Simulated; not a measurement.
# F on the Cl site in SrCl2: levels by LDA and G0W0

Where do the states of F on the Cl site in SrCl2 lie, and how far does G0W0 move them?

Main program and level: unnamed code; LDA, HSE06 and G0W0 in a supercell, plane waves, PAW.

## Step 1: Starting point

The cell holds 24 atoms: 8 Sr, 1 F and 15 Cl. Its edges and angles: a = 9.867 Å, b = 9.867 Å, c = 9.867 Å, α = 60.0°, β = 60.0°, γ = 60.0°. It derives from SrCl2. Nearest the centre at fractional (0.125, 0.125, 0.125): F9 at 0.00 Å, Sr3 at 2.87 Å, Sr2 at 2.87 Å, Sr1 at 2.87 Å, Sr5 at 2.87 Å, Cl19 at 3.44 Å, Cl18 at 3.44 Å, Cl21 at 3.44 Å.

The structure was relaxed with LDA (ions only). The runs that relaxed it are not among those shown.

## Step 2: The perfect supercell: LDA

This step: DFT, LDA, plane waves, PAW; PAW set soft_1.

Input file input.yaml:

```yaml
crystal:
  lattice:
    - [0.0, 6.9767, 6.9767]
    - [6.9767, 0.0, 6.9767]
    - [6.9767, 6.9767, 0.0]
  atoms:
    - { symbol: Sr, position: [0.0, 0.0, 0.0] }
    - { symbol: Sr, position: [0.0, 0.0, 0.5] }
    - { symbol: Sr, position: [0.0, 0.5, 0.0] }
    - { symbol: Sr, position: [0.0, 0.5, 0.5] }
    - { symbol: Sr, position: [0.5, 0.0, 0.0] }
    - { symbol: Sr, position: [0.5, 0.0, 0.5] }
    - { symbol: Sr, position: [0.5, 0.5, 0.0] }
    - { symbol: Sr, position: [0.5, 0.5, 0.5] }
    - { symbol: Cl, position: [0.125, 0.125, 0.125] }
    - { symbol: Cl, position: [0.125, 0.125, 0.625] }
    - { symbol: Cl, position: [0.125, 0.625, 0.125] }
    - { symbol: Cl, position: [0.125, 0.625, 0.625] }
    - { symbol: Cl, position: [0.625, 0.125, 0.125] }
    - { symbol: Cl, position: [0.625, 0.125, 0.625] }
    - { symbol: Cl, position: [0.625, 0.625, 0.125] }
    - { symbol: Cl, position: [0.625, 0.625, 0.625] }
    - { symbol: Cl, position: [0.375, 0.375, 0.375] }
    - { symbol: Cl, position: [0.375, 0.375, 0.875] }
    - { symbol: Cl, position: [0.375, 0.875, 0.375] }
    - { symbol: Cl, position: [0.375, 0.875, 0.875] }
    - { symbol: Cl, position: [0.875, 0.375, 0.375] }
    - { symbol: Cl, position: [0.875, 0.375, 0.875] }
    - { symbol: Cl, position: [0.875, 0.875, 0.375] }
    - { symbol: Cl, position: [0.875, 0.875, 0.875] }
kpoints:
  mp_grid: { grid: [2, 2, 2] }
hamiltonian:
  xc: lda
  pseudopotentials: { kind: paw, paw: { folder: soft_1 }, xc_functional: pbe }
scf:
  occupations: { method: fixed }
  n_extra_bands: 11
output:
  eigenvalues: true
```

The run is started by

```
$ dft run input.yaml --threads 8 --pin off --max-ram 17510MiB --backend cpu --events-out ev --progress --plain --runs-dir out
```

Numbers of over 12 decimals in the logs are rounded to 6 here.

What it wrote:

```text
scf.n_extra_bands = 11 over 96 filled bands (N_el = 192.0): the run solves 107 bands
Engine: dft, aarch64-unknown-linux-gnu
Pseudopotentials: kind: paw
Pseudopotential: Sr, paw, valence charge 10, recommended cutoff 420 eV (normal), soft_1/Sr.paw
Pseudopotential: Cl, paw, valence charge 7, recommended cutoff 420 eV (normal), soft_1/Cl.paw
Functional definition: SPW92
  exchange = slater_x
  correlation = pw_c
[...]
E_core_change = 5.400950  (= ΣΔE_core)
  E_smearing   = -0.000000  (= −TS)
  E_closure    = -0.000000  (closes the sum)
  Σ components = -44320.418704   (vs F -44320.418704, Δ=0.00e0)
--- Band table (eV) ---
  k-point 0: bands = [... 92 lower, 2.5164, 2.8618, 2.8618, 2.8618, 7.7436, 8.0182, 8.0182, 8.0182, ... 7 higher]
  k-point 1: bands = [... 92 lower, 2.3777, 2.3777, 2.3777, 2.3777, 8.6387, 8.6387, 8.6387, 8.6387, ... 7 higher]
  k-point 2: bands = [... 92 lower, 2.5839, 2.5839, 2.7572, 2.7572, 8.6036, 8.6036, 8.7747, 8.7747, ... 7 higher]
[key lines of the parts left out:]
SCF converged after 8 iterations
Free energy (F): -44320.418704 eV
Fermi energy:    2.861797 eV
```

It took 1.8 s on 8 threads of Arm Neoverse V2, shared host; peak memory 1.2 GiB.

Numbers from this step:

```
gap                  : 4.882 eV
valence top at       : k = Γ
conduction bottom at : k = Γ
least direct gap     : 4.882 eV
```

In a supercell the zone is folded, so edges from different points of the primitive zone can meet at one k.

## Step 3: The perfect supercell: G0W0

G0W0 replaces the xc potential by the self-energy, built once from these orbitals. Only a window of levels is corrected, while the sums run over the empty bands that the input names. This step takes PAW set soft_1 files.

This step: G0W0 on LDA, plane waves, PAW; PAW set soft_1.

Edit input.yaml of step 2 so:

```diff
@@ -37,4 +37,6 @@
   occupations: { method: fixed }
-  n_extra_bands: 11
-output:
-  eigenvalues: true
+gw:
+  n_empty_bands: 808
+  ecut_chi: 90.0
+  qp_bands: [v5, c5]
+  screening: { model: contour_deformation }
```

What it wrote:

```text
[...]
Crystal: 24 atoms, lattice volume = 679.173 Å³
Basis set: ecut = 420 eV, 13323 PW (Γ)
Bands: 120, of which v1, the nominal top of the filled ones, is band 96 counted from 1 (95 counted from 0)
Symmetry: 384 space group operations
[...]
k-points: 3 of 8
[...]
0    99      8.0182    -4.8091    -3.4966    -9.6644  0.8468     9.3928     9.3769  root
[...]
2    98      8.6036    -5.4238    -3.7231   -10.6800  0.8417    10.1587    10.1367  root
     2    99      8.7747    -5.5117    -3.5787   -10.5005  0.8391    10.2039    10.1848  root
     2   100      8.7747    -5.5117    -3.5787   -10.5005  0.8391    10.2039    10.1848  root
     2   101      8.8181    -5.2584    -3.6201   -10.3195  0.8420    10.2787    10.2591  root
[key lines of the parts left out:]
SCF converged after 8 iterations
Free energy (F): -44320.418704 eV
Fermi energy:    2.861790 eV
```

Run time: 4 min. Hardware: 8 threads; peak memory 8.5 GiB; 30 min of CPU time.

Numbers from this step:

```
bands summed                                 : 904
RPA ε∞ on this mesh (eigenvalues)            : 2.864, 2.864, 2.864
plane waves in the screening matrix          : 1363
G0W0 gap on the mesh                         : 7.166 eV
k of the valence top                         : 0, 0, 0
k of the conduction bottom                   : 0, 0, 0
starting gap on the mesh                     : 4.882 eV
least direct G0W0 gap on the computed points : 7.166 eV
```

The gap on the mesh goes from 4.88 eV to 7.17 eV, a correction of +2.28 eV. Between the two edge states, bare exchange in place of the xc potential would open the gap by 8.52 eV, and correlation takes back 6.23 eV.

## Step 4: The perfect supercell: HSE06

The screened hybrid is the usual rung above semilocal functionals: a quarter of exact exchange, cut off beyond a few ångström.

This step: DFT, HSE06, plane waves, PAW; PAW set soft_1.

Edit input.yaml of step 3 so:

```diff
@@ -33,10 +33,8 @@
 hamiltonian:
-  xc: lda
-  pseudopotentials: { kind: paw, paw: { folder: soft_1 }, xc_functional: pbe }
+  xc: hse06
+  pseudopotentials: { kind: paw, paw: { folder: soft_1 } }
 scf:
   occupations: { method: fixed }
-gw:
-  n_empty_bands: 808
-  ecut_chi: 90.0
-  qp_bands: [v5, c5]
-  screening: { model: contour_deformation }
+  n_extra_bands: 7
+output:
+  eigenvalues: true
```

What it wrote:

```text
[...]
davidson cushion auto → on  (no smearing: the cushion is to keep the highest requested band from converging to the state above it; pin scf.eigensolver.cushion to override)
Crystal: 24 atoms, lattice volume = 679.173 Å³
Basis set: ecut = 420 eV, 13323 PW (Γ)
Bands: 103, of which v1, the nominal top of the filled ones, is band 96 counted from 1 (95 counted from 0)
Symmetry: 384 space group operations
[...]
k-points: 3 of 8
[...]
Free energy (F): -45719.609350 eV
Frozen-core exchange: fock
[...]
Internal energy: -45719.609350 eV  (E = F + TS)
E sigma→0 (E₀):  -45719.609350 eV
Fermi energy:    2.184247 eV
[...]
--- Band table (eV) ---
  k-point 0: bands = [... 92 lower, 1.8213, 2.1842, 2.1842, 2.1842, 8.8052, 9.0090, 9.0090, 9.0090, ... 3 higher]
  k-point 1: bands = [... 92 lower, 1.6945, 1.6945, 1.6945, 1.6945, 9.6418, 9.6418, 9.6418, 9.6418, ... 3 higher]
  k-point 2: bands = [... 92 lower, 1.9004, 1.9004, 2.0740, 2.0740, 9.6396, 9.6396, 9.7699, 9.7699, ... 3 higher]
```

Wall time 38 s (8 threads); peak memory 6.1 GiB.

This step gave:

```yaml
gap: 6.621 eV
valence_top_at: k = Γ
conduction_bottom_at: k = Γ
least_direct_gap: 6.621 eV
```

The gap stands +1.74 eV against LDA.

## Step 5: Is the closed shell lowest? The triplet at this geometry

This step: DFT, LDA, plane waves, PAW; PAW set soft_1.

Input file input.yaml:

```yaml
crystal:
  lattice:
    - [0.0, 6.9767, 6.9767]
    - [6.9767, 0.0, 6.9767]
    - [6.9767, 6.9767, 0.0]
  atoms:
    - { symbol: Sr, position: [0.0060513811, 0.0060513811, 0.0060513811] }
    - { symbol: Sr, position: [0.0060513811, 0.0060513811, 0.4818458567] }
    - { symbol: Sr, position: [0.0060513811, 0.4818458567, 0.0060513811] }
    - { symbol: Sr, position: [0.0033582061, 0.498880598, 0.498880598] }
    - { symbol: Sr, position: [0.4818458567, 0.0060513811, 0.0060513811] }
    - { symbol: Sr, position: [0.498880598, 0.0033582061, 0.498880598] }
    - { symbol: Sr, position: [0.498880598, 0.498880598, 0.0033582061] }
    - { symbol: Sr, position: [0.498880598, 0.498880598, 0.498880598] }
    - { symbol: F, position: [0.125, 0.125, 0.125] }
    - { symbol: Cl, position: [0.1266988134, 0.1266988134, 0.6233011866] }
    - { symbol: Cl, position: [0.1266988134, 0.6233011866, 0.1266988134] }
    - { symbol: Cl, position: [0.1266988134, 0.6233011866, 0.6233011866] }
    - { symbol: Cl, position: [0.6233011866, 0.1266988134, 0.1266988134] }
    - { symbol: Cl, position: [0.6233011866, 0.1266988134, 0.6233011866] }
    - { symbol: Cl, position: [0.6233011866, 0.6233011866, 0.1266988134] }
    - { symbol: Cl, position: [0.625, 0.625, 0.625] }
    - { symbol: Cl, position: [0.375, 0.375, 0.375] }
    - { symbol: Cl, position: [0.3716296387, 0.3716296387, 0.8783703613] }
    - { symbol: Cl, position: [0.3716296387, 0.8783703613, 0.3716296387] }
    - { symbol: Cl, position: [0.3716296387, 0.8783703613, 0.8783703613] }
    - { symbol: Cl, position: [0.8783703613, 0.3716296387, 0.3716296387] }
    - { symbol: Cl, position: [0.8783703613, 0.3716296387, 0.8783703613] }
    - { symbol: Cl, position: [0.8783703613, 0.8783703613, 0.3716296387] }
    - { symbol: Cl, position: [0.875, 0.875, 0.875] }
kpoints:
  mp_grid: { grid: [2, 2, 2] }
hamiltonian:
  xc: lda
  pseudopotentials: { kind: paw, paw: { folder: soft_1 }, xc_functional: pbe }
scf:
  occupations: { method: fermi_dirac, width: 0.01 }
  n_extra_bands: 12
output:
  eigenvalues: true
magnetization:
  spin_polarized: true
  initial_magnetization: 2.0
  spin_locking: { lock_magnetization: hard }
```

What it wrote:

```text
Warning: the band count 109 (scf.n_extra_bands) hosts the net moment |M| = 2.0000 μB (N_el = 192) but caps the reachable moment at 2·n_bands − N_el = 26.0000 μB, below the 121 bands that the automatic rule leaves for it — a moment growing past the seed, or the majority channel's smearing tail, pins there with fewer empty majority states than that count leaves; raise or omit scf.n_extra_bands unless the cap is intended
[...]
k-point 0 ↑: bands = [... 92 lower, 2.1583, 2.4623, 2.4623, 2.4623, 7.3288, 7.8107, 7.8107, 7.8107, ... 9 higher]
  k-point 1 ↑: bands = [... 92 lower, 2.0007, 2.0559, 2.0559, 2.0735, 8.3149, 8.3328, 8.3328, 8.3870, ... 9 higher]
  k-point 2 ↑: bands = [... 92 lower, 2.2410, 2.2589, 2.3771, 2.3771, 8.3486, 8.4207, 8.4408, 8.4408, ... 9 higher]
  k-point 2 ↓: bands = [... 92 lower, 2.3044, 2.3610, 2.4563, 2.4563, 8.4190, 8.4892, 8.5481, 8.5481, ... 9 higher]
[key lines of the parts left out:]
SCF converged after 18 iterations
Magnetization: 2.0000 μB (97.0000 up, 95.0000 down)
Free energy (F): -44062.942508 eV
Fermi energy:    5.379277 (↑ 8.318323, ↓ 2.440230) eV
```

Elapsed: 6.7 s, on 8 threads; peak memory 1.9 GiB; 51 s of CPU time.

## Step 6: The defect cell: LDA

Edit input.yaml of step 5 so:

```diff
@@ -36,9 +36,17 @@
 scf:
-  occupations: { method: fermi_dirac, width: 0.01 }
-  n_extra_bands: 12
+  occupations: { method: fixed }
+  n_extra_bands: 11
 output:
   eigenvalues: true
-magnetization:
-  spin_polarized: true
-  initial_magnetization: 2.0
-  spin_locking: { lock_magnetization: hard }
+  band_densities:
+    - { bands: [v5, v5] }
+    - { bands: [v4, v4] }
+    - { bands: [v3, v3] }
+    - { bands: [v2, v2] }
+    - { bands: [v1, v1] }
+    - { bands: [c1, c1] }
+    - { bands: [c2, c2] }
+    - { bands: [c3, c3] }
+    - { bands: [c4, c4] }
+    - { bands: [c5, c5] }
+  volumetric_format: npy
```

What it wrote:

```text
[...]
Crystal: 24 atoms, lattice volume = 679.173 Å³
Basis set: ecut = 420 eV, 13323 PW (Γ)
Bands: 107, of which v1, the nominal top of the filled ones, is band 96 counted from 1 (95 counted from 0)
Symmetry: 24 space group operations
[...]
k-points: 3 of 8
[...]
SCF iter   1: F=—  HF=-44085.527361 eV  |F-HF|=—  |Δ(HF+E_count)|=         —  Δρ=1.06e-1  dr2=9.48e1  ethr=3.10e-3  ⟨swp⟩=9.3  Hψ=1544  notcnv=0  defer=25
[...]
SCF iter  12: F=-44068.398558 eV  HF=-44068.398558 eV  |F-HF|=6.55e-11  |Δ(HF+E_count)|=   4.31e-8  Δρ=9.78e-7  dr2=8.87e-9  ethr=5.21e-11  ⟨swp⟩=24.7  Hψ=2320  notcnv=0
SCF 1 converged in 12 iterations: F = -44068.398558 eV  dr2 = 8.87e-9
[...]
SCF converged after 12 iterations
Free energy (F): -44068.398558 eV
[...]
Internal energy: -44068.398558 eV  (E = F + TS)
E sigma→0 (E₀):  -44068.398558 eV
Fermi energy:    2.730040 eV
[...]
--- Band table (eV) ---
  k-point 0: bands = [... 92 lower, 2.4085, 2.7300, 2.7300, 2.7300, 7.4099, 7.8685, 7.8685, 7.8685, ... 7 higher]
  k-point 1: bands = [... 92 lower, 2.1782, 2.4478, 2.4478, 2.4547, 8.3751, 8.3848, 8.3848, 8.4433, ... 7 higher]
  k-point 2: bands = [... 92 lower, 2.4113, 2.6451, 2.6822, 2.6822, 8.3762, 8.4422, 8.4998, 8.4998, ... 7 higher]
--- Band densities, each state counted as filled ---
  window                                       electrons  max residual (eV)  cut levels
  bands: [v5, v5]                               2.000000             1.4e-5           3
  bands: [v4, v4]                               2.000000             1.4e-5           3
  bands: [v3, v3]                               2.000000             1.7e-5           2
  bands: [v2, v2]                               2.000000             1.7e-5           3
  bands: [v1, v1]                               2.000000             1.7e-5           2
  bands: [c1, c1]                               2.000000             2.8e-4           0
  bands: [c2, c2]                               2.000000             5.6e-7           2
  bands: [c3, c3]                               2.000000             5.6e-7           3
  bands: [c4, c4]                               2.000000             5.1e-7           2
  bands: [c5, c5]                               2.000000             7.8e-7           1
```

Wall time 10 s (8 threads); peak memory 1.5 GiB; 76 s of CPU time.

The column dr2 measures how far the density is from self-consistency, as an energy; F and HF (Harris–Foulkes) agree once it is small.

This step gave:

| Property | Result |
| --- | --- |
| highest filled to lowest empty level | 4.680 eV |
| highest filled level at | k = Γ |
| lowest empty level at | k = Γ |
| least direct gap | 4.680 eV |

Levels on the run's own zero; densities are means over the k mesh. Frontier bands, by row:

```csv
band,lowest (eV),highest (eV),share of its density within 3 A of the centre,share of the cell's volume,participation ratio
v5,2.178,2.411,0.0393,0.1667,0.1596
v4,2.178,2.411,0.0393,0.1667,0.1596
v3,2.448,2.73,0.0103,0.1667,0.0463
v2,2.448,2.73,0.013,0.1667,0.0502
v1,2.455,2.73,0.0133,0.1667,0.0529
c1,7.41,8.376,0.2399,0.1667,0.6403
c2,7.869,8.442,0.1801,0.1667,0.566
c3,7.869,8.5,0.2415,0.1667,0.5381
c4,7.869,8.5,0.3287,0.1667,0.5261
c5,8.463,8.565,0.2239,0.1667,0.6241
```

Band density in the ac plane at fractional y = 0.125, through the centre, with atoms of F and Cl within 0.45 Å of it.

Ten steps, logarithmic in the rise over the least value, from '0' (0.00 × 1e-2 Å⁻³) to '9' (3.96 × 1e-2 Å⁻³), each cell a mean:
```
1000000000012211234544321122
1000000000001110012222210011
1000000000000110000111100001
2110000000000121110000000011
4432100000001344332100000123
5665421000012456654210000124
7898753100013578987531000135
7999985310002579999753100135
6998997520001479989975210024
5799998631000258999986410013
3579998641000135799986420001
1356787642011112467876421111
1123455431012210134554311122
1001122210012220001222110012
1000000000000110000000000001
0000000000000111100000000000
0000000000001233321000000000
0000000000012456654210000000
0000000000013578987531000000
0122100000002579999853100000
0134310000002479989975200000
0013420000001258999986410000
0001110000000135799986420000
0000000000011113567776421111
```
Columns run along a (9.9 Å), rows up along c (9.9 Å). Atoms in or near the plane, at fractional coordinates: F at (0.12, 0.12), Cl at (0.13, 0.62), Cl at (0.62, 0.13), Cl at (0.62, 0.62).

Band density in the ac plane at fractional y = 0.125, through the centre, with atoms of F and Cl within 0.45 Å of it.

Ten steps, logarithmic in the rise over the least value, from '0' (0.00 × 1e-2 Å⁻³) to '9' (3.96 × 1e-2 Å⁻³), each cell a mean:
```
1000000000012211234544321122
1000000000001110012222210011
1000000000000110000111100001
2110000000000121110000000011
4432100000001344332100000123
5665421000012456654210000124
7898753100013578987531000135
7999985310002579999753100135
6998997520001479989975210024
5799998631000258999986410013
3579998641000135799986420001
1356787642011112467876421111
1123455431012210134554311122
1001122210012220001222110012
1000000000000110000000000001
0000000000000111100000000000
0000000000001233321000000000
0000000000012456654210000000
0000000000013578987531000000
0122100000002579999853100000
0134310000002479989975200000
0013420000001258999986410000
0001110000000135799986420000
0000000000011113567776421111
```
Columns run along a (9.9 Å), rows up along c (9.9 Å). Atoms in or near the plane, at fractional coordinates: F at (0.12, 0.12), Cl at (0.13, 0.62), Cl at (0.62, 0.13), Cl at (0.62, 0.62).

The triplet lies +5.46 eV from this closed shell.

[end of part 1 of 2]

[Paths, hosts, dates, memory and timing lines, banners, echoed tables and standing remarks are left out of the program output.]

[Logs are printed without paths, hosts, clocks, repeated set-up lines and the standing remarks that a program may print on its own settings, such as how far it seeks lower states.]

[Runs of the session that timed out or met a known fault of the program may be left out.]

[Cells called generated may have been cut or substituted from an entry of the Crystallography Open Database or the Materials Project.]

[Hosts, paths, dates, database ids (printed as entryN), source tags and the programs' standing remarks are cut or masked in the printed files.]
